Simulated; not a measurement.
# linear Ni chain: one chain at several levels of theory, part 3 of 4

How many channels does the linear Ni chain carry, and how sure is the answer?

DFT PBE, plane waves, PAW; relaxation of a chain's period (the session's first sound run).

So far, conductance of the lead as this run defines it (G₀): step 3 (bands of the perfect wire, level PBE, cutoff 420 eV) 3.00; step 5 (bands of the perfect wire, level LDA, cutoff 420 eV) 3.36.

## (7) The wire at its relaxed period, level PBEsol, cutoff 420 eV

This step: DFT PBEsol, plane waves, PAW; channels and complex bands of a perfect chain.

The channels are counted again under PBEsol, at the period that it gave.

The input, input.yaml:

```yaml
crystal:
  lattice:
    - [7.5, 0.0, 0.0]
    - [0.0, 7.5, 0.0]
    - [0.0, 0.0, 2.138138647]
  atoms:
    - { symbol: Ni, position: [0.5, 0.5, 0.0], spin: 1.09 }
magnetization:
  spin_polarized: true
kpoints:
  mp_grid: { grid: [1, 1, 38] }
  band_path: { path: ["Γ", Z], npoints: 60 }
scf:
  occupations: { method: fermi_dirac, width: 0.05 }
hamiltonian:
  xc: pbesol
output:
  transmission:
    e_range: [-2, 2]
    de: 0.035
    kmesh: [1, 1]
    reduced_basis: true
    leads: [[0, 0]]
  dos: { projected: true, e_range: [-6, 4] }
```

Run with:

```console
$ dft run input.yaml --threads 4 --pin off --max-ram 8192MiB --backend cpu --events-out ev --progress --plain --runs-dir out
```

Numbers of over 12 decimals in the logs are rounded to 6 here.

What it wrote:

```text
[...]
Crystal: 1 atoms, lattice volume = 120.270 Å³
Basis set: ecut = 420 eV, 2351 PW (Γ)
Bands: 14, of which v1, the nominal top of the filled ones, is band 9 counted from 1 (8 counted from 0)
Symmetry: 16 space group operations
[...]
k-points: 20 of 38
[...]
Starting moments: Σ|m| = 1.09 μB on 1 of 1 site
[...]
--- Transmission ---
  basis      : 497 plane waves across, 3 finite elements along
  points     : 1, standing for a mesh of 1 x 1
[...]
crystal 0  : Ni1, at the sites [0, 0], period 2.1381 Å: whole cells are its period
[...]
filled         : 6.0 meV over the level at which it is neutral
    channels       : 1.000000e0 up, 5.000000e0 down
[...]
[key lines of the parts left out:]
SCF converged after 21 iterations
Magnetization: 1.1234 μB (9.5617 up, 8.4383 down)
Free energy (F): -5801.773600 eV
Fermi energy:    -2.915776 eV
```

Elapsed: 19 s, on 4 threads of Arm Neoverse V2, shared host; peak memory 0.46 GiB; 65 s of CPU time.

Table of open channels of the lead by energy, zero at the Fermi level:

```csv
energy (eV),spin up,spin down
-2.00,3,3
-1.90,3,3
-1.79,4,3
-1.69,4,3
-1.58,5,3
-1.48,6,3
-1.37,6,3
-1.23,6,4
-1.12,6,4
-1.02,5,4
-0.92,5,4
-0.81,4,4
-0.70,4,4
-0.60,3,5
-0.49,1,6
-0.39,1,6
-0.28,1,6
-0.18,1,6
-0.07,1,6
-0.01,1,5
0.07,1,5
0.17,1,4
0.28,1,4
0.38,1,4
0.48,1,4
0.59,1,3
0.69,1,1
0.80,1,1
0.91,1,1
1.01,1,1
1.11,1,1
1.22,1,1
1.36,1,1
1.47,1,1
1.57,1,1
1.68,1,1
1.78,1,1
1.89,1,1
1.99,1,1
```

At the computed energy nearest the Fermi level there are 1 spin-up and 5 spin-down channels, and the thermal average gives 3.19 G₀.

## (8) The relaxed wire, cutoff 500 eV

This step: DFT r2SCAN, plane waves, PAW; relaxation of a chain's period.

The relaxation is repeated under another functional. r2SCAN also reads the kinetic-energy density; it often gives larger moments and wider gaps than PBE, at a higher cost. Against the first PBE run of this kind, the cutoff is 500 eV against 420.

input.yaml, the sections that differ from step 7:

```yaml
crystal:
  lattice:
    - [7.5, 0.0, 0.0]
    - [0.0, 7.5, 0.0]
    - [0.0, 0.0, 2.3064]
  atoms:
    - { symbol: Ni, position: [0.5, 0.5, 0.0], spin: 1.0 }
kpoints:
  mp_grid: { grid: [1, 1, 35] }
hamiltonian:
  xc: r2scan
relax:
  cell: { fix: [a, b, alpha, beta, gamma] }
  max_steps: 60
# magnetization, scf: as in step 7
# output: removed
```

What it wrote:

```text
[...]
Crystal: 1 atoms, lattice volume = 129.735 Å³
Basis set: ecut = 500 eV, 3281 PW (Γ), exchange–correlation on 240×240×72 points (64 copies of the dense FFT grid, shifted against one another)
Bands: 14, of which v1, the nominal top of the filled ones, is band 9 counted from 1 (8 counted from 0)
Symmetry: 16 space group operations
[...]
-0.134874       0.000000       0.000000
        0.000000      -0.134874       0.000000
        0.000000       0.000000       0.003415
  P = ⅓ Tr σ = -0.0888 GPa (-0.888 kbar)
--- Relaxed structure (3 steps of the walk, 3 accepted, 1 SCFs on fresh bases) ---
[...]
cell:  # Å, volume = 128.6467 Å³
    - [7.5, 0.0, 0.0]
    - [0.0, 7.5, 0.0]
    - [0.0, 0.0, 2.287053]
  atoms:
    - { symbol: Ni, position: [0.5, 0.5, 0.0] }
[key lines of the parts left out:]
SCF converged after 12 iterations
Magnetization: 1.3157 μB (9.6579 up, 8.3421 down)
Free energy (F): -5842.312976 eV
Fermi energy:    -2.336355 eV
```

Elapsed: 17 s, on 4 threads; peak memory 0.7 GiB; 62 s of CPU time.

Relaxation path:

```csv
step,energy less that of the first step (eV),largest force component (eV/Å),pressure (GPa),volume (Å³)
1,0.0000,0.0000,-0.20,129.73
2,-0.0006,0.0000,-0.16,129.38
3,-0.0012,0.0000,-0.09,128.65
4*,-0.0011,0.0000,-0.09,128.65
```

Relaxation steps marked * repeat the geometry before them on a plane-wave basis chosen anew for their cell, so energy and pressure can jump there.

| cell as run | before | after | change |
| --- | --- | --- | --- |
| c (Å) | 2.306 | 2.287 | -0.8 % |

Final coordinates:

```xyz
1
Lattice="7.5000 0.0000 0.0000 0.0000 7.5000 0.0000 0.0000 0.0000 2.2871" Properties=species:S:1:pos:R:3
Ni    3.7500    3.7500    0.0000
```

The cell's length comes to 2.287 Å, +4.9 % against the first run, with an absolute moment of 1.39 μB a cell.

## (9) Bands of the perfect wire, level r2SCAN, cutoff 500 eV

This step: DFT r2SCAN, plane waves, PAW; channels and complex bands of a perfect chain.

The channels are counted again under r2SCAN, at the period that it gave. Its window is narrower, to save time.

input.yaml, the sections that differ from step 8:

```yaml
crystal:
  lattice:
    - [7.5, 0.0, 0.0]
    - [0.0, 7.5, 0.0]
    - [0.0, 0.0, 2.2870525546]
  atoms:
    - { symbol: Ni, position: [0.5, 0.5, 0.0], spin: 1.26 }
kpoints:
  mp_grid: { grid: [1, 1, 35] }
  band_path: { path: ["Γ", Z], npoints: 60 }
output:
  transmission:
    e_range: [-0.7, 0.7]
    de: 0.035
    kmesh: [1, 1]
    reduced_basis: true
    leads: [[0, 0]]
  dos: { projected: true, e_range: [-6, 4] }
# magnetization, scf, hamiltonian: as in step 8
# relax: removed
```

What it wrote:

```text
[...]
Crystal: 1 atoms, lattice volume = 128.647 Å³
Basis set: ecut = 500 eV, 3249 PW (Γ), exchange–correlation on 240×240×72 points (64 copies of the dense FFT grid, shifted against one another)
Bands: 14, of which v1, the nominal top of the filled ones, is band 9 counted from 1 (8 counted from 0)
Symmetry: 16 space group operations
[...]
k-points: 18 of 35
[...]
--- Transmission ---
  basis      : 593 plane waves across, 4 finite elements along
  points     : 1, standing for a mesh of 1 x 1
[...]
crystal 0  : Ni1, at the sites [0, 0], period 2.2871 Å: whole cells are its period
[...]
filled         : 16.9 meV under the level at which it is neutral
    channels       : 1.000000e0 up, 2.000000e0 down
[...]
[key lines of the parts left out:]
SCF converged after 16 iterations
Magnetization: 1.3157 μB (9.6579 up, 8.3421 down)
Free energy (F): -5842.312976 eV
Fermi energy:    -2.336363 eV
```

It took 38 s on 4 threads; peak memory 0.76 GiB.

The open channels of the lead by energy, zero at the Fermi level:

```csv
energy (eV),spin up,spin down
-0.700,1,4
-0.665,1,4
-0.595,1,2
-0.560,1,2
-0.490,1,2
-0.455,1,2
-0.420,1,2
-0.350,1,2
-0.315,1,2
-0.280,1,2
-0.210,1,2
-0.175,1,2
-0.105,1,2
-0.070,1,2
-0.035,1,2
0.000,1,2
0.035,1,2
0.070,1,2
0.105,1,3
0.175,1,3
0.210,1,3
0.280,1,3
0.315,1,3
0.350,1,3
0.420,1,3
0.455,1,3
0.490,1,2
0.560,1,2
0.595,1,2
0.665,1,2
0.700,1,1
```

At the computed energy nearest the Fermi level there are 1 spin-up and 2 spin-down channels, and the thermal average gives 1.51 G₀.

## (10) Side by side

Times are for 4 threads of Arm Neoverse V2, shared host. The runs compared:

```csv
no.,level,conductance of the lead as this run defines it (G₀),absolute moment (μB),time,memory (GiB)
1,PBE,3.000,1.182,26 s,0.47
2,LDA,3.360,1.143,15 s,0.44
3,PBEsol,3.192,1.166,19 s,0.46
4,r2SCAN,1.509,1.388,38 s,0.76
```

## (11) The relaxed wire, cutoff 2400 eV

This step: DFT PBE, plane waves, PAW (JTH); relaxation of a chain's period.

The same functional on other atomic datasets tests how far the result hangs on the treatment of the cores. Against the first PBE run of this kind, the cutoff is 2400 eV against 420.

input.yaml, the sections that differ from step 9:

```yaml
crystal:
  lattice:
    - [7.5, 0.0, 0.0]
    - [0.0, 7.5, 0.0]
    - [0.0, 0.0, 2.3064]
  atoms:
    - { symbol: Ni, position: [0.5, 0.5, 0.0], spin: 1.0 }
kpoints:
  mp_grid: { grid: [1, 1, 35] }
hamiltonian:
  xc: pbe
  pseudopotentials: { kind: paw, source: jth }
relax:
  cell: { fix: [a, b, alpha, beta, gamma] }
  max_steps: 60
# magnetization, scf: as in step 9
# output: removed
```

What it wrote:

```text
[...]
-0.117583       0.000000       0.000000
        0.000000      -0.117583       0.000000
        0.000000       0.000000      -0.010734
  P = ⅓ Tr σ = -0.0820 GPa (-0.820 kbar)
--- Relaxed structure (5 steps of the walk, 5 accepted, 1 SCFs on fresh bases) ---
[...]
cell:  # Å, volume = 122.9637 Å³
    - [7.5, 0.0, 0.0]
    - [0.0, 7.5, 0.0]
    - [0.0, 0.0, 2.186021]
  atoms:
    - { symbol: Ni, position: [0.5, 0.5, 0.0] }
[key lines of the parts left out:]
SCF converged after 7 iterations
Magnetization: 1.1577 μB (9.5789 up, 8.4211 down)
Free energy (F): -5836.290205 eV
Fermi energy:    -2.743660 eV
```

The job ended after 61 s (4 threads; peak memory 2 GiB; 3.9 min of CPU time).

The cell's length comes to 2.186 Å, +0.3 % against the first run, with an absolute moment of 1.19 μB a cell.

## (12) Relaxation of atoms and period

This step: DFT PBE, plane waves, PAW; relaxation of a chain's period.

The same relaxation without spin shows what magnetism does to the bond.

input.yaml, the sections that differ from step 11:

```yaml
crystal:
  lattice:
    - [7.5, 0.0, 0.0]
    - [0.0, 7.5, 0.0]
    - [0.0, 0.0, 2.3064]
  atoms:
    - { symbol: Ni, position: [0.5, 0.5, 0.0] }
hamiltonian:
  xc: pbe
# kpoints, scf, relax: as in step 11
# magnetization: removed
```

What it wrote:

```text
[...]
Crystal: 1 atoms, lattice volume = 129.735 Å³
Basis set: ecut = 420 eV, 2527 PW (Γ), exchange–correlation on 108×108×32 points (8 copies of the dense FFT grid, shifted against one another)
Bands: 13, of which v1, the nominal top of the filled ones, is band 9 counted from 1 (8 counted from 0)
Symmetry: 16 space group operations
[...]
k-points: 18 of 35
[...]
--- Stress (GPa, compression-positive) ---
       -0.111021       0.000000       0.000000
        0.000000      -0.111021       0.000000
        0.000000       0.000000       0.036376
  P = ⅓ Tr σ = -0.0619 GPa (-0.619 kbar)
--- Relaxed structure (4 steps of the walk, 4 accepted, 1 SCFs on fresh bases) ---
[...]
cell:  # Å, volume = 119.9832 Å³
    - [7.5, 0.0, 0.0]
    - [0.0, 7.5, 0.0]
    - [0.0, 0.0, 2.133035]
  atoms:
    - { symbol: Ni, position: [0.5, 0.5, 0.0] }
[key lines of the parts left out:]
SCF converged after 8 iterations
Free energy (F): -5836.791575 eV
Fermi energy:    -3.057143 eV
```

Elapsed: 2.5 s, on 4 threads; peak memory 0.37 GiB.

The cell's length comes to 2.133 Å, -2.1 % against the first run, with spin left out.

## (13) The series together

Times are for 4 threads of Arm Neoverse V2, shared host. The series side by side:

```csv
no.,level,cell length along the wire (Å),absolute moment (μB),time,memory (GiB)
1,PBE,2.180,1.194,6.5 s,0.4
2,LDA,2.099,1.138,6.6 s,0.37
3,PBEsol,2.138,1.171,6.3 s,0.41
4,r2SCAN,2.287,1.388,17 s,0.7
5,"PBE, JTH files",2.186,1.192,61 s,2.0
6,"PBE, no spin",2.133,0,2.5 s,0.37
```

## (14) With spin-orbit coupling, moment axis along the chain

This step: DFT PBE, plane waves, fully relativistic PAW; channels of a perfect chain with spin-orbit coupling.

Spin-orbit coupling mixes the spins and splits bands that cross or touch without it, so it can open or close channels. Fully relativistic datasets take the place of the scalar ones. The window is narrow, since spinor matrices are twice as large.

The input, input.yaml:

```yaml
crystal:
  lattice:
    - [7.5, 0.0, 0.0]
    - [0.0, 7.5, 0.0]
    - [0.0, 0.0, 2.1798291865]
  atoms:
    - { symbol: Ni, position: [0.5, 0.5, 0.0], spin: 1.11, spin_axis: [0.0, 0.0, 1.0] }
kpoints:
  mp_grid: { grid: [1, 1, 37] }
  band_path: { path: ["Γ", Z], npoints: 60 }
scf:
  occupations: { method: fermi_dirac, width: 0.05 }
hamiltonian:
  xc: pbe
  pseudopotentials: { kind: paw_fr }
output:
  transmission:
    e_range: [-0.42, 0.42]
    de: 0.035
    kmesh: [1, 1]
    reduced_basis: false
    leads: [[0, 0]]
magnetization:
  noncollinear: true
  spin_orbit: true
```

What it wrote:

```text
[...]
Crystal: 1 atoms, lattice volume = 122.615 Å³
Basis set: ecut = 420 eV, 2431 PW (Γ)
Bands: 26, of which v1, the nominal top of the filled ones, is band 18 counted from 1 (17 counted from 0)
Symmetry: 8 space group operations + 8 with time reversal
[...]
k-points: 19 of 37
Projection manifold: j_resolved (fully-relativistic pseudo-atomic orbitals)
[...]
Starting moments: Σ|m| = 1.11 μB on 1 of 1 site
[...]
SCF iter   1: F=—  HF=-5838.595990 eV  |F-HF|=—  |Δ(HF+E_count)|=         —  Δρ=1.10e-1  dr2=1.07e1  dr2_m=6.23e-1  ethr=3.10e-3  |M|=6.02e-1 ∫|m|=6.05e-1 μB  |m|>n=9.1e-5 m-floor=9.1e-5 τ_xc=0.0e0 mc-row=9.1e-5  β_m=0.30  ⟨swp⟩=9.7  Hψ=3160  notcnv=0  defer=2
[...]
SCF iter   8: F=—  HF=-5837.269342 eV  |F-HF|=—  |Δ(HF+E_count)|=   2.75e-3  Δρ=2.43e-4  dr2=3.41e-6  dr2_m=2.40e-5  ethr=1.22e-6  |M|=1.13e0 ∫|m|=1.17e0 μB  |m|>n=0.0e0 m-floor=0.0e0 τ_xc=8.6e-4 mc-row=0.0e0 uncertified=300  β_m=0.30  ⟨swp⟩=2.0  Hψ=770  notcnv=0  defer=42
[...]
spin-set hold released at iteration 8 (site moments contracting): the magnetisation degrees of freedom join the quasi-Newton model from the next iteration; the mixer history was flushed
SCF iter   9: F=—  HF=-5837.270931 eV  |F-HF|=—  |Δ(HF+E_count)|=   1.59e-3  Δρ=3.48e-4  dr2=6.29e-6  dr2_m=3.81e-5  ethr=1.90e-8  |M|=1.13e0 ∫|m|=1.17e0 μB  |m|>n=0.0e0 m-floor=0.0e0 τ_xc=6.6e-4 mc-row=0.0e0 uncertified=150  β_m=0.65  ⟨swp⟩=2.0  Hψ=833  notcnv=0  defer=42
[...]
SCF iter  28: F=-5837.274977 eV  HF=-5837.274977 eV  |F-HF|=2.82e-9  |Δ(HF+E_count)|=   2.69e-8  Δρ=2.56e-6  dr2=3.56e-9  dr2_m=1.08e-9  ethr=5.08e-11  |M|=1.14e0 ∫|m|=1.18e0 μB  |m|>n=0.0e0 m-floor=0.0e0 τ_xc=6.8e-4 mc-row=0.0e0  ⟨swp⟩=3.1  Hψ=1181  notcnv=0
[...]
SCF 1 converged in 28 iterations: F = -5837.274977 eV  dr2 = 3.56e-9
[...]
transmission: 3 of 3 steps passed
SCF converged after 28 iterations
Magnetization: |M| = 1.1360 μB,  M = (-0.0000, +0.0000, +1.1360) μB
Absolute magnetization: 1.1784 μB (∫|m|, with the PAW one-centre terms)
  site 0: m = (+0.0000, +0.0000, +1.0968) μB, |m| = 1.0968 μB  (R = 0.90 Å)
Free energy (F): -5837.274977 eV
[...]
Internal energy: -5837.253864 eV  (E = F + TS)
E sigma→0 (E₀):  -5837.264420 eV
Entropy (-TS):   -0.021113 eV (-21.113 meV/atom)
Fermi energy:    -2.848564 eV
[...]
--- Band table (eV; the first three rows and the last of 19) ---
  k-point 0: bands = [... 14 lower, -3.6565, -3.5716, -3.4645, -3.3086, -2.2826, -2.1794, -0.3185, -0.2653, ... 4 higher]
  k-point 1: bands = [... 14 lower, -3.6575, -3.5975, -3.4843, -3.3062, -2.3198, -2.2172, -0.2807, -0.2274, ... 4 higher]
  k-point 2: bands = [... 14 lower, -3.6722, -3.6709, -3.5313, -3.2965, -2.4231, -2.3222, -0.1702, -0.1167, ... 4 higher]
  k-point 18: bands = [... 14 lower, -3.6072, -3.0200, -2.6947, -2.4142, 1.3211, 1.3916, 4.9372, 5.3372, ... 4 higher]
--- Transmission ---
  basis      : 497 plane waves across, 3 finite elements along
  points     : 1, standing for a mesh of 1 x 1
[...]
crystal 0  : Ni1, at the sites [0, 0], period 2.1798 Å: whole cells are its period
[...]
filled         : 1.6 meV over the level at which it is neutral
    channels       : 6.000000e0 of both spins
[...]
```

It took 3.5 min on 4 threads; peak memory 4.5 GiB; 13 min of CPU time.

This step gave:

- energy at zero smearing: -5837.2644 eV
- total moment: 1.136 μB
- absolute moment: 1.178 μB
- conductance of the lead as this run defines it: 2.999 G₀
- channels at the energy nearest the Fermi level, both spins: 6

The open channels of the lead, both spins by energy, zero at the Fermi level:

| energy (eV) | open channels of the lead, both spins |
| --- | --- |
| -0.420 | 7 |
| -0.385 | 7 |
| -0.350 | 7 |
| -0.315 | 7 |
| -0.280 | 7 |
| -0.245 | 7 |
| -0.210 | 7 |
| -0.175 | 7 |
| -0.140 | 6 |
| -0.105 | 6 |
| -0.070 | 6 |
| -0.035 | 6 |
| 0.000 | 6 |
| 0.035 | 6 |
| 0.070 | 6 |
| 0.105 | 6 |
| 0.140 | 6 |
| 0.175 | 5 |
| 0.210 | 5 |
| 0.245 | 5 |
| 0.280 | 5 |
| 0.315 | 5 |
| 0.350 | 5 |
| 0.385 | 5 |
| 0.420 | 5 |

The slowest values at each energy, most degenerate partners merged, listed up to 1.5 1/Å. Im kz of the slowest decaying states against energy, zero at the Fermi level:

```
energy (eV)  decay 1 (Å⁻¹)  decay 2 (Å⁻¹)  decay 3 (Å⁻¹)  decay 4 (Å⁻¹)
     -0.420          0.188          0.246          0.342          0.739
     -0.385          0.209          0.257          0.359          0.763
     -0.350          0.226          0.268          0.376          0.785
     -0.315          0.240          0.278          0.391          0.806
     -0.280          0.253          0.287          0.406          0.826
     -0.245          0.264          0.296          0.420          0.845
     -0.210          0.274          0.304          0.434          0.863
     -0.175          0.284          0.312          0.447          0.881
     -0.140          0.204          0.293          0.319          0.459
     -0.105          0.297          0.301          0.326          0.472
     -0.070          0.309          0.332          0.365          0.483
     -0.035          0.316          0.338          0.420          0.495
      0.000          0.323          0.343          0.467          0.506
      0.035          0.329          0.348          0.509          0.517
      0.070          0.335          0.353          0.527          0.546
      0.105          0.340          0.358          0.538          0.581
      0.140          0.345          0.362          0.548          0.612
      0.175          0.164          0.350          0.366          0.557
      0.210          0.268          0.355          0.369          0.567
      0.245          0.340          0.359          0.373          0.576
      0.280          0.363          0.376          0.397          0.585
      0.315          0.366          0.379          0.446          0.594
      0.350          0.370          0.381          0.488          0.602
      0.385          0.373          0.384          0.526          0.611
      0.420          0.376          0.386          0.561          0.619
```

Electronic bands along the path, in eV, zero at the Fermi level:

```csv
point,band 15,band 16,band 17,band 18,band 19,band 20,band 21,band 22
Γ,-0.81,-0.72,-0.62,-0.46,0.57,0.67,2.53,2.58
halfway,-0.97,-0.86,-0.55,-0.47,-0.16,-0.16,5.03,5.08
Z,-0.75,-0.17,0.15,0.44,4.22,4.29,7.72,8.13
```

At the computed energy nearest the Fermi level there are 6 spinor channels, and the thermal average gives 3.00 G₀. The run ends with an absolute moment of 1.18 μB a cell.

## (15) With spin-orbit coupling, moment axis across the chain

The starting moment is set across the chain: where a moment survives, spin-orbit coupling makes energy and bands depend on its direction.

Changes to input.yaml since step 14:

```diff
@@ -6,3 +6,3 @@
   atoms:
-    - { symbol: Ni, position: [0.5, 0.5, 0.0], spin: 1.11, spin_axis: [0.0, 0.0, 1.0] }
+    - { symbol: Ni, position: [0.5, 0.5, 0.0], spin: 1.11, spin_axis: [0.0, 1.0, 0.0] }
 kpoints:
```

What it wrote:

```text
[...]
Crystal: 1 atoms, lattice volume = 122.615 Å³
Basis set: ecut = 420 eV, 2431 PW (Γ)
Bands: 26, of which v1, the nominal top of the filled ones, is band 18 counted from 1 (17 counted from 0)
Symmetry: 4 space group operations + 4 with time reversal
[...]
k-points: 19 of 37
Projection manifold: j_resolved (fully-relativistic pseudo-atomic orbitals)
[...]
--- Transmission ---
  basis      : 497 plane waves across, 3 finite elements along
  points     : 1, standing for a mesh of 1 x 1
[...]
crystal 0  : Ni1, at the sites [0, 0], period 2.1798 Å: whole cells are its period
[...]
filled         : 0.3 meV over the level at which it is neutral
    channels       : 6.000000e0 of both spins
[...]
[key lines of the parts left out:]
SCF converged after 28 iterations
Magnetization: |M| = 1.1246 μB,  M = (-0.0000, +1.1246, +0.0000) μB
Free energy (F): -5837.272380 eV
Fermi energy:    -2.844241 eV
```

The job ended after 4 min (4 threads; peak memory 4.5 GiB; 15 min of CPU time).

Numbers from this step:

- energy at zero smearing: -5837.2621 eV
- total moment: 1.125 μB
- absolute moment: 1.171 μB

At the computed energy nearest the Fermi level there are 6 spinor channels, and the thermal average gives 3.00 G₀. The run ends with an absolute moment of 1.17 μB a cell.

[end of part 3 of 4]

[Logs are printed without paths, hosts, clocks, repeated set-up lines and the standing remarks that a program may print on its own settings, such as how far it seeks lower states.]

[Hosts, paths, dates, database ids (printed as entryN), source tags and the programs' standing remarks are cut or masked in the printed files.]
